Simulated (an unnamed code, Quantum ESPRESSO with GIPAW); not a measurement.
# 29Si and 7Li NMR of a model of thiosilicate glass

Wanted: shifts and quadrupolar couplings for each kind of site, and the spectra that follow. The system is a thiosilicate glass of 27 atoms, Si8Li2S17.

## 1. Electric field gradients

Nuclei with spin above ½ feel the field gradient, which sets the width and offset of their lines. It is a ground-state property, so one SCF run gives it.

This step: DFT, PBE, plane waves, PAW, scalar-relativistic, field gradients; PAW set soft_1, on the relaxed atoms.

Contents of input.yaml:

```yaml
crystal:
  lattice:
    - [8.54582075, -0.33292636, 0.36678189]
    - [-0.33292636, 8.501792, 0.20509437]
    - [0.36678189, 0.20509437, 8.09259499]
  atoms:
    - { symbol: Si, position: [0.42915577, 0.49719506, 0.10080451] }
    - { symbol: Si, position: [0.14840901, 0.71078123, 0.37495587] }
    - { symbol: Si, position: [0.96155947, 0.35041278, 0.59238988] }
    - { symbol: Si, position: [0.42373311, 0.93746174, 0.57341231] }
    - { symbol: Si, position: [0.24046999, 0.19923683, 0.87235921] }
    - { symbol: Si, position: [0.96421763, 0.91136795, 0.0818542] }
    - { symbol: Si, position: [0.71215398, 0.20617843, 0.2345737] }
    - { symbol: Si, position: [0.83745127, 0.54922291, 0.94693694] }
    - { symbol: Li, position: [0.7486909, 0.86929107, 0.5308454] }
    - { symbol: Li, position: [0.52141539, 0.89685442, 0.93401656] }
    - { symbol: S, position: [0.1720602, 0.48192523, 0.49040094] }
    - { symbol: S, position: [0.17641723, 0.0608028, 0.10489143] }
    - { symbol: S, position: [-0.08506042, 0.75867015, 0.30842031] }
    - { symbol: S, position: [0.03969696, 0.16228011, 0.73939407] }
    - { symbol: S, position: [0.76859173, 0.04258558, 0.02793623] }
    - { symbol: S, position: [0.32115478, 0.71293673, 0.1701502] }
    - { symbol: S, position: [0.511644, 0.74797862, 0.68886674] }
    - { symbol: S, position: [0.83118601, 0.17441986, 0.46126895] }
    - { symbol: S, position: [0.56827135, -0.02771965, 0.34196704] }
    - { symbol: S, position: [0.4715764, 0.28973329, 0.24213176] }
    - { symbol: S, position: [0.28340249, 0.44536318, 0.90443628] }
    - { symbol: S, position: [0.18170529, 0.91433168, 0.51354814] }
    - { symbol: S, position: [0.63676889, 0.65408336, 1.05142191] }
    - { symbol: S, position: [0.77595263, 0.47121611, 0.70961208] }
    - { symbol: S, position: [0.90528963, 0.3897899, 0.12949528] }
    - { symbol: S, position: [0.45210666, 0.13851182, 0.73504973] }
    - { symbol: S, position: [1.00313765, 0.75310879, 0.88533933] }
  symmetry: { detect: false }
kpoints:
  mp_grid: { grid: [2, 2, 2] }
scf:
  occupations: { method: fixed }
hamiltonian:
  xc: pbe
  pseudopotentials: { kind: paw, frozen_core: stored, paw: { folder: soft_1 } }
output:
  forces: true
  stress: true
  efg: { quadrupole_moments_barn: { Li: -0.0401, S: -0.0694 } }
  write_density: true
  write_potential: true
  elf: true
  volumetric_format: npy
```

The run is started by

```console
dft run input.yaml --threads 4 --pin off --max-ram 14336MiB --backend cpu --events-out ev --progress --plain --runs-dir out
```

The program printed:

```text
[... set-up, SCF cycles and energies left out ...]
--- PAW observables at the nuclei: V_zz in 10²¹ V/m², potentials from the cell's mean, atoms counted from 1 ---
  atom   1  Si V_zz =    +2.572872   η = 0.4794   by run symmetry: not_imposed
            electrostatic potential = -1354.251512 V   contact ρ = none
  atom   2  Si V_zz =    -1.323473   η = 0.2654   by run symmetry: not_imposed
            electrostatic potential = -1354.171533 V   contact ρ = none
  atom   3  Si V_zz =    +1.360262   η = 0.3816   by run symmetry: not_imposed
            electrostatic potential = -1354.191792 V   contact ρ = none
  atom   4  Si V_zz =    -3.023492   η = 0.7002   by run symmetry: not_imposed
            electrostatic potential = -1355.004112 V   contact ρ = none
  atom   5  Si V_zz =    +0.738668   η = 0.6797   by run symmetry: not_imposed
            electrostatic potential = -1354.197719 V   contact ρ = none
  atom   6  Si V_zz =    +1.005437   η = 0.1951   by run symmetry: not_imposed
            electrostatic potential = -1353.958490 V   contact ρ = none
  atom   7  Si V_zz =    +0.786259   η = 0.9410   by run symmetry: not_imposed
            electrostatic potential = -1353.649755 V   contact ρ = none
  atom   8  Si V_zz =    -1.643752   η = 0.4225   by run symmetry: not_imposed
            electrostatic potential = -1354.395043 V   contact ρ = none
  atom   9  Li V_zz =    -0.157031   η = 0.5493   by run symmetry: not_imposed   C_q = +0.1523 MHz
            electrostatic potential = -166.649247 V   contact ρ = none
  atom  10  Li V_zz =    +0.122472   η = 0.9768   by run symmetry: not_imposed   C_q = -0.1188 MHz
            electrostatic potential = -166.505023 V   contact ρ = none
  atom  11  S  V_zz =   -14.173452   η = 0.8126   by run symmetry: not_imposed   C_q = +23.7843 MHz
            electrostatic potential = -1630.183925 V   contact ρ = none
  atom  12  S  V_zz =   -14.693920   η = 0.8604   by run symmetry: not_imposed   C_q = +24.6576 MHz
            electrostatic potential = -1630.272189 V   contact ρ = none
  atom  13  S  V_zz =   -15.405338   η = 0.6563   by run symmetry: not_imposed   C_q = +25.8515 MHz
            electrostatic potential = -1630.106721 V   contact ρ = none
  atom  14  S  V_zz =   -13.879589   η = 0.9587   by run symmetry: not_imposed   C_q = +23.2911 MHz
            electrostatic potential = -1630.528384 V   contact ρ = none
  atom  15  S  V_zz =   -16.264310   η = 0.6364   by run symmetry: not_imposed   C_q = +27.2929 MHz
            electrostatic potential = -1630.441198 V   contact ρ = none
  atom  16  S  V_zz =   -14.228016   η = 0.8917   by run symmetry: not_imposed   C_q = +23.8758 MHz
            electrostatic potential = -1630.431510 V   contact ρ = none
  atom  17  S  V_zz =   +10.232487   η = 0.1926   by run symmetry: not_imposed   C_q = -17.1710 MHz
            electrostatic potential = -1631.856756 V   contact ρ = none
  atom  18  S  V_zz =   -14.132390   η = 0.9466   by run symmetry: not_imposed   C_q = +23.7153 MHz
            electrostatic potential = -1630.417655 V   contact ρ = none
  atom  19  S  V_zz =   +11.454106   η = 0.9125   by run symmetry: not_imposed   C_q = -19.2210 MHz
            electrostatic potential = -1631.133603 V   contact ρ = none
  atom  20  S  V_zz =   +14.106050   η = 0.9109   by run symmetry: not_imposed   C_q = -23.6711 MHz
            electrostatic potential = -1630.272813 V   contact ρ = none
  atom  21  S  V_zz =   -14.158999   η = 0.8280   by run symmetry: not_imposed   C_q = +23.7600 MHz
            electrostatic potential = -1630.434352 V   contact ρ = none
  atom  22  S  V_zz =   -13.105327   η = 0.8692   by run symmetry: not_imposed   C_q = +21.9918 MHz
            electrostatic potential = -1630.644809 V   contact ρ = none
  atom  23  S  V_zz =   -13.671930   η = 0.6754   by run symmetry: not_imposed   C_q = +22.9427 MHz
            electrostatic potential = -1630.486472 V   contact ρ = none
  atom  24  S  V_zz =   -14.038795   η = 0.7296   by run symmetry: not_imposed   C_q = +23.5583 MHz
            electrostatic potential = -1630.296845 V   contact ρ = none
  atom  25  S  V_zz =   -15.201122   η = 0.7517   by run symmetry: not_imposed   C_q = +25.5088 MHz
            electrostatic potential = -1630.754437 V   contact ρ = none
  atom  26  S  V_zz =   +12.319669   η = 0.9958   by run symmetry: not_imposed   C_q = -20.6734 MHz
            electrostatic potential = -1630.463646 V   contact ρ = none
  atom  27  S  V_zz =   -14.287062   η = 0.8217   by run symmetry: not_imposed   C_q = +23.9749 MHz
            electrostatic potential = -1630.351357 V   contact ρ = none
--- Band table (eV; the first three rows and the last of 8) ---
  k-point 0: bands = ["-41.0596", "-40.9609", "-10.7414", "-9.8944", "-9.7902", "-9.7240", "-9.6434", "-9.5096", "-9.1159", "-8.6539", "-8.6205", "-8.5064", "-8.4459", "-8.3935", "-8.3718", "-8.2901", "-8.0420", "-7.7426", "-7.2039", "-4.8289", "-3.8234", "-3.4570", "-3.3671", "-3.1776", "-3.1026", "-2.4342", "-1.4823", "-1.3500", "-1.1121", "-1.0945", "-1.0119", "-0.6794", "-0.5109", "-0.2244", "-0.1143", "-0.0696", [...]
  k-point 1: bands = ["-41.0596", "-40.9609", "-10.5702", "-10.3046", "-9.7487", "-9.7339", "-9.6480", "-9.3556", "-8.8294", "-8.7355", "-8.6956", "-8.5666", "-8.4775", "-8.4186", "-8.3072", "-8.2428", "-8.1368", "-7.7555", "-7.1756", "-4.4485", "-4.3631", "-3.5050", "-3.3396", "-3.1322", "-2.8229", "-2.2426", "-1.8133", "-1.3707", "-1.1596", "-1.0858", "-0.9763", "-0.7025", "-0.5432", "-0.3190", "-0.1513", "-0.0289" [...]
  k-point 2: bands = ["-41.0596", "-40.9609", "-10.5150", "-10.4029", "-9.7718", "-9.7236", "-9.5429", "-9.3083", "-9.0064", "-8.7684", "-8.6797", "-8.5770", "-8.5121", "-8.3790", "-8.2819", "-8.2208", "-8.0576", "-7.7124", "-7.1937", "-4.6223", "-4.3555", "-3.4825", "-3.2728", "-3.1840", "-2.7812", "-2.3375", "-1.7889", "-1.3622", "-1.1796", "-1.0324", "-0.8482", "-0.6148", "-0.4556", "-0.3746", "-0.1422", "-0.0105" [...]
  k-point 7: bands = ["-41.0596", "-40.9609", "-10.3000", "-10.2848", "-10.1181", "-9.9567", "-9.4137", "-9.3306", "-9.1477", "-8.9045", "-8.5961", "-8.4184", "-8.3944", "-8.2946", "-8.2412", "-8.1465", "-8.0631", "-7.7659", "-7.1505", "-4.6578", "-4.4235", "-4.1172", "-3.4516", "-2.5760", "-2.1683", "-2.0478", "-1.9572", "-1.4739", "-1.2918", "-1.0563", "-0.9878", "-0.7353", "-0.6708", "-0.4264", "-0.2309", "0.0732" [...]
```

Wall time 14 s (4 threads of Arm Neoverse V1, shared host); peak memory 1.5 GiB; 53 s of CPU time.

The largest coupling is 27.3 MHz, on S15 (bridging Si-S-Si).

## 2. The SCF step for GIPAW

gipaw.x reads the ground state of pw.x, so the SCF is repeated there with files that carry the core reconstruction and a tight threshold.

A patched development version of Quantum ESPRESSO. The PAW files were made with ld1.x from the pslibrary 1.0.0 recipes, with GIPAW reconstruction switched on.

Contents of run_scf.py:

```
from ase import Atoms
from ase.calculators.espresso import Espresso, EspressoProfile

atoms = Atoms(
    ['Si', 'Si', 'Si', 'Si', 'Si', 'Si', 'Si', 'Si', 'Li', 'Li', 'S', 'S', 'S', 'S', 'S', 'S', 'S', 'S', 'S', 'S', 'S', 'S', 'S', 'S', 'S', 'S', 'S'],
    cell=[
        [8.54582075, -0.33292636, 0.36678189],
        [-0.33292636, 8.50179200, 0.20509437],
        [0.36678189, 0.20509437, 8.09259499],
    ],
    scaled_positions=[
        [0.42915577, 0.49719506, 0.10080451],
        [0.14840901, 0.71078123, 0.37495587],
        [0.96155947, 0.35041278, 0.59238988],
        [0.42373311, 0.93746174, 0.57341231],
        [0.24046999, 0.19923683, 0.87235921],
        [0.96421763, 0.91136795, 0.08185420],
        [0.71215398, 0.20617843, 0.23457370],
        [0.83745127, 0.54922291, 0.94693694],
        [0.74869090, 0.86929107, 0.53084540],
        [0.52141539, 0.89685442, 0.93401656],
        [0.17206020, 0.48192523, 0.49040094],
        [0.17641723, 0.06080280, 0.10489143],
        [-0.08506042, 0.75867015, 0.30842031],
        [0.03969696, 0.16228011, 0.73939407],
        [0.76859173, 0.04258558, 0.02793623],
        [0.32115478, 0.71293673, 0.17015020],
        [0.51164400, 0.74797862, 0.68886674],
        [0.83118601, 0.17441986, 0.46126895],
        [0.56827135, -0.02771965, 0.34196704],
        [0.47157640, 0.28973329, 0.24213176],
        [0.28340249, 0.44536318, 0.90443628],
        [0.18170529, 0.91433168, 0.51354814],
        [0.63676889, 0.65408336, 1.05142191],
        [0.77595263, 0.47121611, 0.70961208],
        [0.90528963, 0.38978990, 0.12949528],
        [0.45210666, 0.13851182, 0.73504973],
        [1.00313765, 0.75310879, 0.88533933],
    ],
    pbc=True,
)
atoms.calc = Espresso(
    profile=EspressoProfile(command='mpirun -np 4 pw.x -nk 2', pseudo_dir='./'),
    pseudopotentials={
        'Si': 'Si.pbe-n-kjpaw_psl.1.0.0-gipaw.UPF',
        'Li': 'Li.pbe-sl-kjpaw_psl.1.0.0-gipaw.UPF',
        'S': 'S.pbe-n-kjpaw_psl.1.0.0-gipaw.UPF',
    },
    input_data={
        'control': {'calculation': 'scf', 'prefix': 'x', 'outdir': './tmp/'},
        'system': {'ecutwfc': 50, 'ecutrho': 330, 'nbnd': 70, 'nosym': True},
        'electrons': {'conv_thr': 1.0e-09, 'mixing_beta': 0.7, 'electron_maxstep': 100},
    },
    kpts=(2, 2, 2),
    koffset=(1, 1, 1),
)
print('energy', atoms.get_potential_energy(), 'eV')
```

The run is started by

```console
python run_scf.py
```

The program printed:

```text
Warning: card &CELL ignored
Warning: card &FCP ignored
Warning: card &RISM ignored

     bravais-lattice index     =            0
     lattice parameter (alat)  =      16.1764  a.u.
     unit-cell volume          =    3951.2546 (a.u.)^3
     number of atoms/cell      =           27
     number of atomic types    =            3
     number of electrons       =       140.00
     number of Kohn-Sham states=           70
     kinetic-energy cutoff     =      50.0000  Ry
     charge density cutoff     =     330.0000  Ry
     scf convergence threshold =      1.0E-09
     mixing beta               =       0.7000
     number of iterations used =            8  plain     mixing
     Exchange-correlation= SLA-PW-PBX-PBC
                           (   1   4   3   4   0   0   0)
[...]
Si                4.00    28.08500     Si( 1.00)
     Li                3.00     6.94000     Li( 1.00)
     S                 6.00    32.06000     S ( 1.00)

     No symmetry found
[...]
number of k points=     4
[...]
Dense  grid:   400125 G-vectors     FFT dimensions: (  96,  96,  90)

     Smooth grid:   188761 G-vectors     FFT dimensions: (  75,  75,  72)

     Initial potential from superposition of free atoms

     starting charge     139.9858, renormalised to     140.0000
     Starting wfcs are  110 randomized atomic wfcs

     Self-consistent Calculation

     iteration #  1     ecut=    50.00 Ry     beta= 0.70
     Davidson diagonalization with overlap
     ethr =  1.00E-02,  avg # of iterations =  2.0

     Threshold (ethr) on eigenvalues was too large:
     Diagonalizing with lowered threshold

     Davidson diagonalization with overlap
     ethr =  9.03E-04,  avg # of iterations =  2.0

     total energy              =   -1531.55057492 Ry
     estimated scf accuracy    <       1.19276952 Ry

     iteration #  2     ecut=    50.00 Ry     beta= 0.70
     Davidson diagonalization with overlap
     ethr =  8.52E-04,  avg # of iterations =  6.0

     total energy              =   -1531.79119531 Ry
     estimated scf accuracy    <       0.83187589 Ry

     iteration #  3     ecut=    50.00 Ry     beta= 0.70
     Davidson diagonalization with overlap
     ethr =  5.94E-04,  avg # of iterations =  3.8

     total energy              =   -1531.96971867 Ry
     estimated scf accuracy    <       0.06117019 Ry

     iteration #  4     ecut=    50.00 Ry     beta= 0.70
     Davidson diagonalization with overlap
     ethr =  4.37E-05,  avg # of iterations =  3.0

     total energy              =   -1531.99305855 Ry
     estimated scf accuracy    <       0.01080965 Ry

     iteration #  5     ecut=    50.00 Ry     beta= 0.70
     Davidson diagonalization with overlap
     ethr =  7.72E-06,  avg # of iterations =  3.8

     total energy              =   -1531.99539980 Ry
     estimated scf accuracy    <       0.00269450 Ry

     iteration #  6     ecut=    50.00 Ry     beta= 0.70
[...]
total energy              =   -1531.99600602 Ry
     estimated scf accuracy    <       0.00030827 Ry

[...]
total energy              =   -1531.99622556 Ry
[...]
iteration # 12     ecut=    50.00 Ry     beta= 0.70
     Davidson diagonalization with overlap
     ethr =  4.37E-11,  avg # of iterations =  5.2

     total energy              =   -1531.99622558 Ry
     estimated scf accuracy    <          5.9E-09 Ry

     iteration # 13     ecut=    50.00 Ry     beta= 0.70
     Davidson diagonalization with overlap
     ethr =  4.20E-12,  avg # of iterations =  5.0

     total energy              =   -1531.99622559 Ry
     estimated scf accuracy    <          2.6E-09 Ry

     iteration # 14     ecut=    50.00 Ry     beta= 0.70
     Davidson diagonalization with overlap
     ethr =  1.83E-12,  avg # of iterations =  2.0

     End of self-consistent calculation
     [one-electron energies left out]

!    total energy              =   -1531.99622559 Ry
     total all-electron energy =    -18244.482123 Ry
     estimated scf accuracy    <          4.5E-10 Ry

     The total energy is the sum of the following terms:
     one-electron contribution =     -44.02605032 Ry
     hartree contribution      =      84.37830524 Ry
     xc contribution           =    -143.77547720 Ry
     ewald contribution        =    -359.87986119 Ry
     one-center paw contrib.   =   -1068.69314211 Ry

     convergence has been achieved in  14 iterations
[...]
JOB DONE.
```

(Part 1 of 2 ends here.)

[Banner, clock, file and message-heading lines were taken out of the pw.x and gipaw.x logs.]

[Logs are printed without paths, hosts, clocks, repeated set-up lines and the standing remarks that a program may print on its own settings, such as how far it seeks lower states.]

[Hosts, paths, dates, database ids (printed as entryN), source tags and the programs' standing remarks are cut or masked in the printed files.]

[Where a shifted k mesh is named, it is that of the shielding runs; field gradients and relaxations by the unnamed code can have run on the unshifted mesh.]

[This study's Quantum ESPRESSO runs used a patched development version (8.0dev).]
